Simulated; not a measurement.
Computed results, one entry a study.

### 3-layer 1T-PtTe2 (AA) in a perpendicular field

The cell holds 9 atoms: 6 Te and 3 Pt. Its edges and angles: a = 4.026 Å, b = 4.026 Å, c = 31.061 Å, α = 90.0°, β = 90.0°, γ = 120.0°. Regions: layer 1: 1T-PtTe2, 3 atoms (2 Te and 1 Pt); layer 2: 1T-PtTe2, 3 atoms (2 Te and 1 Pt); layer 3: 1T-PtTe2, 3 atoms (2 Te and 1 Pt). Vacuum lies along c.

```xyz
9
Lattice="4.0262 0.0000 0.0000 -2.0131 3.4868 0.0000 0.0000 0.0000 31.0606" Properties=species:S:1:pos:R:3
Te    2.0131    1.1623    9.0000
Pt    0.0000    0.0000   10.4012
Te    0.0000    2.3245   11.7536
Te    2.0131    1.1623   14.1597
Pt    0.0000    0.0000   15.5303
Te    0.0000    2.3245   16.9009
Te    2.0131    1.1623   19.3070
Pt    0.0000    0.0000   20.6594
Te    0.0000    2.3245   22.0606
```

| Property | Result |
| --- | --- |
| method | plane-wave DFT, PBE-D3(BJ), built-in PAW (set soft_1); PAW set soft_1 (and 1 further level or step) |
| program | unnamed code |
| settings of one run | cutoff 420 eV, 12×12×1 k-mesh, smearing width 0.02585 eV, 3 layers, stack 3-layer 1T-PtTe2 (AA), PAW set soft 1 |
| cost | 6 runs, 11 min in all on 4 threads of Arm Neoverse V1, shared host (the runs of this entry) |
| notes | The program’s warnings: xc potential rough in thin density. The main runs have no spin polarisation; a magnetic state could lie lower and would change these results. Spin-orbit coupling is left out, which matters for the bands of elements this heavy. |
| gap without field | none |
| work function, upper face | 4.32 eV |
| equivalent conductor thickness, atoms held | 15.7 Å |

The induced dipole equals that of a perfect conductor 15.72 Å thick, while the outer atoms lie 13.06 Å apart. There is no gap over 0.03 eV, with or without the field.

[Logs are printed without paths, hosts, clocks, repeated set-up lines and the standing remarks that a program may print on its own settings, such as how far it seeks lower states.]

[Hosts, paths, dates, database ids (printed as entryN), source tags and the programs' standing remarks are cut or masked in the printed files.]

[Maps of the electrostatic potential energy from the program leave out the sawtooth potential of an applied field or a dipole correction, so their vacuum need not be flat; planar profiles and work functions include it.]
